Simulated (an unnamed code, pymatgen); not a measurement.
# What does CaPb₂ look like in a diffractometer?

Space group Fd-3m (no. 227, origin choice 1), a = 9.0990 Å.

```csv
site,atom,x,y,z
16c,Pb,5/8,7/8,3/8
8b,Ca,1/4,3/4,1/4
```

The structure is made up (other elements in a known structure type) and was relaxed with DFT (PBEsol) in that symmetry; it need not be stable.

Predict the lines for X-rays of λ = 0.6887 Å, 0° to 35° (lines of intensity 0.5 or more), with no thermal factor.

```csv
2θ (°),d (Å),I,hkl
7.517,5.2533,80.5,111
12.290,3.2170,2.5,220
14.421,2.7435,100.0,311
15.066,2.6267,90.9,222
17.414,2.2748,38.2,400
18.990,2.0875,27.9,331
21.369,1.8573,1.0,422
22.682,1.7511,40.2,"511, 333"
24.723,1.6085,43.9,440
25.875,1.5380,24.2,531
28.738,1.3876,15.1,533
29.077,1.3717,45.8,622
30.401,1.3133,11.1,444
31.360,1.2741,14.0,"711, 551"
33.799,1.1846,27.5,"731, 553"
```

The strongest lines are 311 at 14.42°, 222 at 15.07° and 111 at 7.52°. These are simulated lines (pymatgen; kinematic powder X-ray diffraction, neutral independent atoms without anomalous dispersion, Lorentz-polarisation factor of an unpolarised beam without monochromator).

Intensity goes as |F|² × multiplicity × Lorentz-polarisation factor, with F = Σ f exp(−B s²) × Σ exp 2πi(hx + ky + lz) over the elements, s = sin θ/λ (f in electrons):

| hkl | s (Å⁻¹) | Pb: f·T × phase sum | Ca: f·T × phase sum | abs F | m | LP | I |
| --- | --- | --- | --- | --- | --- | --- | --- |
| 311 | 0.182 | 71.02 × (-5.66-5.66i) | 14.79 × (-4.00-4.00i) | 651.8 | 24 | 124.0 | 100.0 |
| 444 | 0.381 | 56.05 × (-16.00) | 10.09 × (8.00) | 816.1 | 8 | 26.3 | 11.1 |
| 533 | 0.360 | 57.38 × (-5.66+5.66i) | 10.48 × (-4.00+4.00i) | 518.3 | 24 | 29.6 | 15.1 |

For 311, |F| is 52 % of what all atoms in phase would give; for 533 it is 52 %.

Give the powder pattern for neutrons of λ = 2.52 Å, 2θ from 10° to 120° (lines of intensity 1 or more; isotropic B of 0.81 Å² (Pb) and 1.67 Å² (Ca)).

| 2θ (°) | d (Å) | I | hkl |
| --- | --- | --- | --- |
| 27.755 | 5.2533 | 27.2 | 111 |
| 46.117 | 3.2170 | 8.9 | 220 |
| 54.680 | 2.7435 | 100.0 | 311 |
| 57.331 | 2.6267 | 68.2 | 222 |
| 67.271 | 2.2748 | 22.9 | 400 |
| 74.257 | 2.0875 | 15.1 | 331 |
| 85.436 | 1.8573 | 6.3 | 422 |
| 92.034 | 1.7511 | 62.9 | 511, 333 |
| 103.135 | 1.6085 | 74.3 | 440 |
| 110.017 | 1.5380 | 22.0 | 531 |

The strongest lines are 311 at 54.68°, 440 at 103.14° and 222 at 57.33°. Calculated with pymatgen: kinematic powder neutron diffraction, constant wavelength, bound coherent scattering lengths of natural elements, Lorentz factor 1/(sin² θ cos θ), nuclear scattering alone.

Scattering powers: Pb Z = 82, b = 9.405 fm and Ca Z = 20, b = 4.7 fm.

Run times and hardware (CaPb2), all on 4 threads of Arm Neoverse V2, shared host:

| program | run | level | atoms | k-mesh | cutoff | wall time |
| --- | --- | --- | --- | --- | --- | --- |
| pymatgen | X-ray powder pattern | – | – | – | – | 1.5 s |
| pymatgen | neutron powder pattern | – | – | – | – | 1.5 s |
| unnamed code | cell relaxation | PBEsol | 6 | 5×5×5 | 420 eV | 6.2 s |

[Logs are printed without paths, hosts, clocks, repeated set-up lines and the standing remarks that a program may print on its own settings, such as how far it seeks lower states.]

[A formula made up here can match a known compound.]
